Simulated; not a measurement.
# 1T-HfSSe bilayer (AA) in a perpendicular field

What dipole does a perpendicular field induce in the 1T-HfSSe bilayer (AA), and does the gap follow? A positive field points along +c.

Program: an electronic-structure code. Level of theory: plane-wave DFT, PBE-D3(BJ), built-in PAW, in the first sound run; inputs show where later runs differ. Results are calculated unless marked as measured.

## 1. Set-up

The cell holds 6 atoms: 2 Se, 2 Hf and 2 S. Cell: a = 3.700 Å, b = 3.700 Å, c = 50.574 Å, α = 90.0°, β = 90.0°, γ = 120.0°. Regions: layer 1: 1T-HfSSe, 3 atoms (1 Se, 1 Hf and 1 S); layer 2: 1T-HfSSe, 3 atoms (1 Se, 1 Hf and 1 S). Vacuum lies along c.

## 2. Relaxation

The starting cell is a guess, so the in-plane lattice and the atoms are relaxed first, with the slab cut off from its images along the normal.

Input file input.yaml:

```yaml
crystal:
  lattice:
    - [3.7, 0.0, 0.0]
    - [-1.85, 3.204293994, 0.0]
    - [0.0, 0.0, 50.5742431526]
  atoms:
    - { symbol: Se, position: [0.6666666667, 0.3333333333, 0.4033673809] }
    - { symbol: Hf, position: [0.0, 0.0, 0.4390063272] }
    - { symbol: S, position: [0.3333333333, 0.6666666667, 0.469846311] }
    - { symbol: Se, position: [0.6666666667, 0.3333333333, 0.530153689] }
    - { symbol: Hf, position: [0.0, 0.0, 0.5657926353] }
    - { symbol: S, position: [0.3333333333, 0.6666666667, 0.5966326191] }
  periodic: [true, true, false]
kpoints:
  mp_grid: { grid: [12, 12, 1] }
hamiltonian:
  xc: pbe
  dispersion: d3bj
scf:
  occupations: { method: fermi_dirac, width: 0.05 }
  convergence: { dr2_threshold: 1.0e-09 }
relax:
  f_tol: 0.004
  max_steps: 90
  cell: {}
output:
  write_potential: true
  write_density: true
  volumetric_format: npy
```

Run with:

```
> dft run input.yaml --threads 4 --pin off --max-ram 6144MiB --backend cpu --events-out ev --progress --plain --runs-dir out
```

Numbers of over 12 decimals in the logs are rounded to 6 here.

The program printed:

```text
Warning: relax.cell: scf.convergence.dr2_threshold = 1e-9 eV is looser than the 1.53444564969e-10 eV advised for a relaxation that steers and ends on the stress (1e-10 eV for each atom of the cell: 6, times the square of relax.cell.stress_2d_tol = 0.05 N/m over 19.8 Å (the atoms' height at the walk's start and 5 Å past either face), 2.529e-2 GPa, over a crystal's default 0.05). What an SCF threshold leaves in a stress goes as its square root, and in the free energy as the threshold itself, and one threshold admits the most on a small cell: [figures from the program's tests cut] Set scf.convergence.dr2_threshold to 1.53444564969e-10 eV or tighter. [rest of the remark cut]
Engine: dft, x86_64-unknown-linux-gnu
Pseudopotentials: kind: paw
Pseudopotential: Se, paw, valence charge 16, recommended cutoff 420 eV (normal), Se.paw
Pseudopotential: Hf, paw, valence charge 26, recommended cutoff 420 eV (normal), Hf.paw
Pseudopotential: S, paw, valence charge 6, recommended cutoff 420 eV (normal), S.paw
Functional definition: PBE
  parameter kappa = 0.804
  parameter beta = 0.066725
  exchange = pbe_x(kappa = kappa, mu = beta*pi^2/3)
  correlation = pbe_c(beta = beta)
Crystal: 6 atoms, lattice volume = 599.603 Å³
Basis set: ecut = 420 eV, 11773 PW (Γ), exchange–correlation on 50×50×720 points (8 copies of the dense FFT grid, shifted against one another)
Bands: 58, of which v1, the nominal top of the filled ones, is band 48 counted from 1 (47 counted from 0)
Symmetry: 6 space group operations
Space group: P3m1 (ITA 156), of the structure as read, at distance tolerance 8.4e-5 Å
k-points: 19 of 144 (time reversal used)
Non-local potential: Se, projectors of the file, l = 0: 2, l = 1: 2, l = 2: 3, l = 3: 1
Non-local potential: Hf, projectors of the file, l = 0: 3, l = 1: 2, l = 2: 2, l = 3: 3
Non-local potential: S, projectors of the file, l = 0: 2, l = 1: 2, l = 2: 2
PAW form: soft (Blöchl's): semilocal exchange-correlation on the pseudo side does not see the compensation charge
PAW one-centre angular grid: Se, 590 points (default); XC on 64 Gauss nodes
PAW one-centre angular grid: Hf, 590 points (default); XC on 64 Gauss nodes
PAW one-centre angular grid: S, 110 points (default); XC on 64 Gauss nodes
Initial density: superposition of atomic densities (neutral atoms: chi_scale 0, normalization atom), corrected by the library's trained network
Initial wavefunctions: pseudopotential atomic-orbital guess
Functional: x = pbe(κ = 0.804, μ = 0.219515), c = pbe(β = 0.066725)
SCF iter   1: F=—  HF=-44194.800446 eV  |F-HF|=—  |Δ(HF+E_count)|=         —  Δρ=1.16e-3  dr2=1.01e-1  ethr=1.77e-3  ⟨swp⟩=11.0  Hψ=5596  notcnv=0  defer=14
preconditioner: auto → LDOS  [insulator: Δε(μ)=0.123 eV  Ē_g=11.771 eV  σ=0.050 eV  W_gap=0.52  n_scr=74 (ndim 8)  ℏωp=11.7 eV  f_vac=0.741  D(μ)=0.33/eV (n_scr^D=4)  ε∞_Penn≈2.0  β→1.0]
SCF iter   2: F=—  HF=-44194.892893 eV  |F-HF|=—  |Δ(HF+E_count)|=   9.24e-2  Δρ=3.97e-3  dr2=1.25e0  ethr=1.05e-4  ⟨swp⟩=4.1  Hψ=2554  notcnv=0  defer=71
SCF iter   3: F=—  HF=-44194.801851 eV  |F-HF|=—  |Δ(HF+E_count)|=   9.10e-2  Δρ=1.20e-3  dr2=4.58e-2  ethr=1.05e-4  ⟨swp⟩=4.0  Hψ=2303  notcnv=0  defer=71
SCF iter   4: F=—  HF=-44194.795168 eV  |F-HF|=—  |Δ(HF+E_count)|=   6.68e-3  Δρ=2.09e-4  dr2=2.20e-3  ethr=4.77e-5  ⟨swp⟩=2.4  Hψ=1620  notcnv=0  defer=71
SCF iter   5: F=—  HF=-44194.795250 eV  |F-HF|=—  |Δ(HF+E_count)|=   8.22e-5  Δρ=1.03e-4  dr2=3.43e-4  ethr=2.29e-6  ⟨swp⟩=3.0  Hψ=1877  notcnv=0  defer=71
SCF iter   6: F=—  HF=-44194.795219 eV  |F-HF|=—  |Δ(HF+E_count)|=   3.07e-5  Δρ=3.70e-5  dr2=4.04e-5  ethr=3.57e-7  ⟨swp⟩=2.8  Hψ=1837  notcnv=0  defer=71
SCF iter   7: F=—  HF=-44194.795239 eV  |F-HF|=—  |Δ(HF+E_count)|=   1.93e-5  Δρ=2.19e-5  dr2=1.75e-5  ethr=4.21e-8  ⟨swp⟩=3.0  Hψ=1864  notcnv=0  defer=71
SCF iter   8: F=—  HF=-44194.795230 eV  |F-HF|=—  |Δ(HF+E_count)|=   8.28e-6  Δρ=9.21e-6  dr2=2.29e-6  ethr=1.82e-8  ⟨swp⟩=2.4  Hψ=1393  notcnv=0  defer=71
SCF iter   9: F=—  HF=-44194.795285 eV  |F-HF|=—  |Δ(HF+E_count)|=   5.46e-5  Δρ=3.29e-6  dr2=6.77e-7  ethr=2.38e-9  ⟨swp⟩=2.8  Hψ=1704  notcnv=0  defer=71
SCF iter  10: F=—  HF=-44194.795285 eV  |F-HF|=—  |Δ(HF+E_count)|=   6.85e-8  Δρ=2.38e-6  dr2=2.00e-7  ethr=7.05e-10  ⟨swp⟩=2.9  Hψ=1560  notcnv=0  defer=71
SCF iter  11: F=—  HF=-44194.795285 eV  |F-HF|=—  |Δ(HF+E_count)|=   8.86e-8  Δρ=6.83e-7  dr2=7.63e-9  ethr=2.08e-10  ⟨swp⟩=3.1  Hψ=1673  notcnv=0  defer=71
SCF iter  12: F=-44194.795285 eV  HF=-44194.795285 eV  |F-HF|=4.63e-9  |Δ(HF+E_count)|=   1.91e-9  Δρ=3.90e-7  dr2=7.60e-10  ethr=1.04e-12  ⟨swp⟩=9.5  Hψ=9398  notcnv=0
SCF 1 converged in 12 iterations: F = -44194.795285 eV  dr2 = 7.60e-10
  greatest PAW one-centre occupation: 1.000 electrons in one spin orbital (limit 2), on the Se atom at site 3 (counted from 0), in its partial waves of l = 2
relax step   1: F+E_penalty+E_count = -44194.79528507 eV  Δ(F+E_penalty+E_count) = +0.000e0 eV  max|allowed force component| = 1.808e0 eV/Å  Δτ_max = 0.0000 Å  P = -8.134 N/m  Ω = 599.603 Å³  fix = [c, alpha, beta]  reactions: c +0.000 N/m  (12 SCF iters, accepted)
Crystal: 6 atoms, lattice volume = 591.965 Å³
Basis set: ecut = 420 eV, 11557 PW (Γ), exchange–correlation on 50×50×720 points (8 copies of the dense FFT grid, shifted against one another)
Initial density: handed on by an earlier stage of this run
Initial wavefunctions: those handed on with the density
iter 1 solved again at ethr=5.52e-4 eV; its pass at ethr=3.10e-3 eV (dr2=5.30e-1 eV) is discarded
SCF iter   1: F=—  HF=-44195.528529 eV  |F-HF|=—  |Δ(HF+E_count)|=         —  Δρ=5.10e-3  dr2=5.70e-1  ethr=5.52e-4  ⟨swp⟩=3.1  Hψ=6498  notcnv=0
preconditioner: auto → Resta (q_TF=auto, 2.015 Å⁻¹)  ε∞=2.0  [insulator: Δε(μ)=0.589 eV  Ē_g=12.085 eV  σ=0.050 eV  W_gap=0.99  n_scr=74 (ndim 8)  ℏωp=11.8 eV  f_vac=0.749  D(μ)=0.01/eV (n_scr^D=0)  ε∞_Penn≈2.0  vacuum switching on, ρ_ref=1.1e-2 e/Å³]
SCF iter   2: F=—  HF=-44195.433685 eV  |F-HF|=—  |Δ(HF+E_count)|=   9.48e-2  Δρ=2.76e-3  dr2=1.19e-1  ethr=5.52e-4  ⟨swp⟩=4.6  Hψ=2353  notcnv=0
SCF iter   3: F=—  HF=-44195.409236 eV  |F-HF|=—  |Δ(HF+E_count)|=   2.44e-2  Δρ=1.17e-3  dr2=1.49e-2  ethr=1.23e-4  ⟨swp⟩=3.8  Hψ=1978  notcnv=0  defer=12
SCF iter   4: F=—  HF=-44195.410265 eV  |F-HF|=—  |Δ(HF+E_count)|=   1.03e-3  Δρ=7.73e-4  dr2=1.99e-2  ethr=1.55e-5  ⟨swp⟩=3.4  Hψ=2525  notcnv=0  defer=64
SCF iter   5: F=—  HF=-44195.408085 eV  |F-HF|=—  |Δ(HF+E_count)|=   2.18e-3  Δρ=2.79e-4  dr2=3.51e-4  ethr=1.55e-5  ⟨swp⟩=2.5  Hψ=1456  notcnv=0  defer=71
[...]
SCF iter  10: F=—  HF=-44195.456372 eV  |F-HF|=—  |Δ(HF+E_count)|=   5.50e-5  Δρ=4.32e-6  dr2=2.21e-7  ethr=8.73e-9  ⟨swp⟩=3.1  Hψ=2192  notcnv=0  defer=46
SCF iter  11: F=—  HF=-44195.456372 eV  |F-HF|=—  |Δ(HF+E_count)|=   6.08e-9  Δρ=2.08e-6  dr2=2.37e-8  ethr=2.31e-10  ⟨swp⟩=3.5  Hψ=2405  notcnv=0  defer=46
SCF iter  12: F=—  HF=-44195.456372 eV  |F-HF|=—  |Δ(HF+E_count)|=   1.24e-8  Δρ=9.24e-7  dr2=4.39e-9  ethr=2.47e-11  ⟨swp⟩=3.1  Hψ=2258  notcnv=0  defer=46
SCF iter  13: F=—  HF=-44195.456372 eV  |F-HF|=—  |Δ(HF+E_count)|=   6.25e-9  Δρ=4.87e-7  dr2=8.36e-9  ethr=1.04e-12  ⟨swp⟩=11.9  Hψ=8636  notcnv=0
SCF iter  14: F=-44195.456372 eV  HF=-44195.456372 eV  |F-HF|=1.00e-9  |Δ(HF+E_count)|=  3.86e-10  Δρ=1.30e-7  dr2=1.23e-10  ethr=1.04e-12  ⟨swp⟩=8.4  Hψ=7641  notcnv=0
SCF 3 converged in 14 iterations: F = -44195.456372 eV  dr2 = 1.23e-10
relax step   3: F+E_penalty+E_count = -44195.45637240 eV  Δ(F+E_penalty+E_count) = -4.818e-2 eV  max|allowed force component| = 4.321e-2 eV/Å  Δτ_max = 0.1934 Å  P = -0.320 N/m  Ω = 589.905 Å³  energy of the carried Pulay correction = +2.824e-4 eV  fix = [c, alpha, beta]  reactions: c -0.000 N/m  (14 SCF iters, accepted)
[...]
relax step   4: F+E_penalty+E_count = -44195.45075534 eV  Δ(F+E_penalty+E_count) = +5.617e-3 eV  max|allowed force component| = 1.048e-1 eV/Å  Δτ_max = 0.1498 Å  P = +0.153 N/m  Ω = 588.466 Å³  energy of the carried Pulay correction = +3.247e-4 eV  fix = [c, alpha, beta]  (14 SCF iters, rejected (line search))
[...]
relax step   5: F+E_penalty+E_count = -44195.46002443 eV  Δ(F+E_penalty+E_count) = -3.652e-3 eV  max|allowed force component| = 1.124e-2 eV/Å  Δτ_max = 0.0505 Å  P = +0.009 N/m  Ω = 589.278 Å³  energy of the carried Pulay correction = +3.008e-4 eV  fix = [c, alpha, beta]  reactions: c +0.000 N/m  (13 SCF iters, accepted)
[...]
relax step   6: F+E_penalty+E_count = -44195.46026863 eV  Δ(F+E_penalty+E_count) = -2.442e-4 eV  max|allowed force component| = 1.990e-3 eV/Å  Δτ_max = 0.0129 Å  P = -0.004 N/m  Ω = 589.253 Å³  energy of the carried Pulay correction = +3.016e-4 eV  fix = [c, alpha, beta]  reactions: c -0.000 N/m  (10 SCF iters, accepted)
Initial wavefunctions: pseudopotential atomic-orbital guess (no wavefunctions were taken with the density)
iter 1 solved again at ethr=1.81e-7 eV; its pass at ethr=3.10e-3 eV (dr2=1.74e-4 eV) is discarded
SCF iter   1: F=—  HF=-44195.459856 eV  |F-HF|=—  |Δ(HF+E_count)|=         —  Δρ=7.99e-6  dr2=7.22e-8  ethr=1.81e-7  ⟨swp⟩=5.9  Hψ=11144  notcnv=0
eigensolver tolerance schedule: the retry pair's looser diagonalisation over-reported the residual by 2410.86 of it (diagonalisation noise at 0.16 of the residual, at the tolerance the schedule requests for it); recorded, not acted on — ethr = c·dr2/N_el stays at c = 1.0e-1
preconditioner: auto → Resta (q_TF=auto, 2.016 Å⁻¹)  ε∞=2.0  [insulator: Δε(μ)=0.642 eV  Ē_g=12.057 eV  σ=0.050 eV  W_gap=1.00  n_scr=74 (ndim 8)  ℏωp=11.8 eV  f_vac=0.755  D(μ)=0.00/eV (n_scr^D=0)  ε∞_Penn≈2.0  vacuum switching on, ρ_ref=1.1e-2 e/Å³]
SCF iter   2: F=—  HF=-44195.459914 eV  |F-HF|=—  |Δ(HF+E_count)|=   5.83e-5  Δρ=4.76e-6  dr2=5.05e-8  ethr=7.52e-11  ⟨swp⟩=5.1  Hψ=3970  notcnv=0
SCF iter   3: F=—  HF=-44195.459914 eV  |F-HF|=—  |Δ(HF+E_count)|=   9.71e-9  Δρ=2.35e-6  dr2=7.62e-9  ethr=5.26e-11  ⟨swp⟩=2.4  Hψ=2078  notcnv=0
SCF iter   4: F=—  HF=-44195.459914 eV  |F-HF|=—  |Δ(HF+E_count)|=   1.09e-8  Δρ=1.09e-6  dr2=9.03e-9  ethr=7.93e-12  ⟨swp⟩=2.9  Hψ=2201  notcnv=0
SCF iter   5: F=-44195.459914 eV  HF=-44195.459914 eV  |F-HF|=6.84e-10  |Δ(HF+E_count)|=  7.28e-11  Δρ=4.16e-7  dr2=8.92e-10  ethr=1.04e-12  ⟨swp⟩=14.8  Hψ=9593  notcnv=0
SCF 7 converged in 5 iterations: F = -44195.459914 eV  dr2 = 8.92e-10
relax step   7: F+E_penalty+E_count = -44195.45991419 eV  Δ(F+E_penalty+E_count) = +3.544e-4 eV  max|allowed force component| = 1.957e-3 eV/Å  Δτ_max = 0.0000 Å  P = +0.000 N/m  Ω = 589.253 Å³  fix = [c, alpha, beta]  reactions: c +0.000 N/m  stress off target by 2.99e-4 N/m on what of the cell is left free  SCF on the basis re-selected at this cell (its energy is not comparable with the rows above)  (5 SCF iters)
basis re-selected at this cell: Δ(F+E_penalty+E_count) = +3.544e-4 eV, ΔP = +0.004 N/m vs the last step (what re-selecting the basis moved, of the pressure what is left beyond the Pulay correction that the steps carried, after the strain that the cell walked since its last selection, with what the two solves' SCF thresholds leave and, on support functions, any second-order correction that the steps lacked; it is no m [...]
WARN: The output density's exchange-correlation potential varies sharply where the density is thin. Do not read a vacuum level from v_tot or v_xc, or from such a field of the output density. On a cell that repeats whose density bears no net charge and no dipole along the vacuum's axis use v_es (v_loc + v_h of the components); under efield.dipole_correction with no amplitude use v_es + v_field, which holds any externa [...]
SCF converged after 5 iterations
Free energy (F): -44195.459914 eV
Harris-Foulkes:  -44195.459914 eV  (|F-HF|=6.84e-10)
Internal energy: -44195.459841 eV  (E = F + TS)
E sigma→0 (E₀):  -44195.459878 eV
Entropy (-TS):   -0.000073 eV (-0.012 meV/atom)
Fermi energy:    -5.397097 eV
--- Per-component energies (eV) ---
  E_band       = -2612.129186
  E_kinetic    = 1293.259686
  E_local      = -662748.055493  (includes V_loc(G=0)·N_el)
  E_nonlocal   = -3623.379833
  E_hartree    = 330044.878722
  E_xc         = -1002.835524
  E_vxc        = -903.667714  (∫ρ·V_xc dr)
  E_paw        = -18875.791010  (= ΣΔE_a)
  E_vpaw       = 3279.948686  (= ΣTr[D̂ρ^β])
  E_aug_tail   = -0.001158  (compensation charges beyond the density's cutoff)
  E_ewald      = 310718.249069
  E_disp       = -1.784301  (pairwise vdW)
  E_smearing   = -0.000073  (= −TS)
  E_closure    = -0.000000  (closes the sum)
  Σ components = -44195.459914   (vs F -44195.459914, Δ=0.00e0)
--- Forces (eV/Å), atoms counted from 1 ---
  atom   1  Se     0.00000000     0.00000000     0.00064424
  atom   2  Hf     0.00000000    -0.00000000     0.00128038
  atom   3  S      0.00000000    -0.00000000     0.00070525
  atom   4  Se     0.00000000     0.00000000    -0.00056777
  atom   5  Hf     0.00000000    -0.00000000    -0.00195552
  atom   6  S      0.00000000    -0.00000000    -0.00009712
  max |Σ_I F_I| component: 9.46e-6 eV/Å
--- 2D stress c σ (N/m, compression-positive) ---
        0.000299      -0.000000      -0.000000
       -0.000000       0.000299      -0.000000
       -0.000000      -0.000000       0.000000
  P = ½ c Tr σ = 0.0003 N/m
--- Band table (eV; the first three rows and the last of 19) ---
  k-point 0: bands = [... 44 lower, -5.7846, -5.7846, -5.6919, -5.6919, -4.1332, -4.1332, -4.1083, -4.1083, ... 6 higher]
  k-point 1: bands = [... 44 lower, -6.3135, -6.2032, -6.0204, -5.9147, -4.1117, -4.0854, -3.8612, -3.8358, ... 6 higher]
  k-point 2: bands = [... 44 lower, -6.8046, -6.4271, -6.3115, -6.2670, -4.2948, -4.2813, -3.3415, -3.3295, ... 6 higher]
  k-point 18: bands = [... 44 lower, -7.9119, -7.9046, -7.7984, -7.7935, -3.3954, -3.3236, -2.9145, -2.7495, ... 6 higher]
  the weakly bound empty levels are not read free of the cell's end (no_gap_told)
--- Relaxed structure (6 steps of the walk, 5 accepted, 1 SCFs on fresh bases) ---
  F+E_penalty+E_count = -44195.45991419 eV   max|allowed force component| = 1.957e-3 eV/Å   (the final SCF, on the basis selected at the relaxed cell)
  cell:  # Å, volume = 589.2529 Å³
    - [3.667928, 0, 0]
    - [-1.833964, 3.176519, 0]
    - [0, 0, 50.5742431526]
  atoms:
    - { symbol: Se, position: [0.666667, 0.333333, 0.411051] }
    - { symbol: Hf, position: [0, 0, 0.443423] }
    - { symbol: S, position: [0.333333, 0.666667, 0.471147] }
    - { symbol: Se, position: [0.666667, 0.333333, 0.528930] }
    - { symbol: Hf, position: [0, 0, 0.561232] }
    - { symbol: S, position: [0.333333, 0.666667, 0.589016] }
```

It took 89 s on 4 threads of AMD EPYC 9R14 (Zen 4), shared host; peak memory 1.4 GiB; 5.8 min of CPU time.

The steps of the relaxation:

```csv
step,energy less that of the first step (eV),largest force component (eV/Å),volume (Å³)
1,0.0000,1.8077,599.60
2,-0.6129,0.4075,591.97
3,-0.6611,0.0432,589.90
4,-0.6555,0.1048,588.47
5,-0.6647,0.0112,589.28
6,-0.6650,0.0020,589.25
7*,-0.6646,0.0020,589.25
```

Relaxation steps marked * repeat the geometry before them on a plane-wave basis chosen anew for their cell, so energy and pressure can jump there. Relaxation step 4 was tried and not accepted.

Forces are held to the 6 operations that the run works with; a distortion that breaks them can't arise in this run.

| cell as run | before | after | change |
| --- | --- | --- | --- |
| a (Å) | 3.700 | 3.668 | -0.9 % |
| b (Å) | 3.700 | 3.668 | -0.9 % |

The atoms that moved most (Å, along periodic axes as changes of fractional coordinates times the final cell, across vacuum about the mean position):

```
atom     dx     dy      dz  length
 Se1  0.000  0.000   0.389   0.389
  S6  0.000  0.000  -0.385   0.385
 Hf5  0.000  0.000  -0.231   0.231
 Hf2  0.000  0.000   0.223   0.223
  S3  0.000  0.000   0.066   0.066
 Se4  0.000  0.000  -0.062   0.062
```

The relaxed structure:

```xyz
6
Lattice="3.6679 0.0000 0.0000 -1.8340 3.1765 0.0000 0.0000 0.0000 50.5742" Properties=species:S:1:pos:R:3
Se    1.8340    1.0588   20.7886
Hf    0.0000    0.0000   22.4258
S     0.0000    2.1177   23.8279
Se    1.8340    1.0588   26.7502
Hf    0.0000    0.0000   28.3839
S     0.0000    2.1177   29.7891
```

The lattice constant a goes from 3.700 to 3.668 Å.

(Continued in part 2 of 3.)

[Logs are printed without paths, hosts, clocks, repeated set-up lines and the standing remarks that a program may print on its own settings, such as how far it seeks lower states.]

[Hosts, paths, dates, database ids (printed as entryN), source tags and the programs' standing remarks are cut or masked in the printed files.]

[Maps of the electrostatic potential energy from the program leave out the sawtooth potential of an applied field or a dipole correction, so their vacuum need not be flat; planar profiles and work functions include it.]
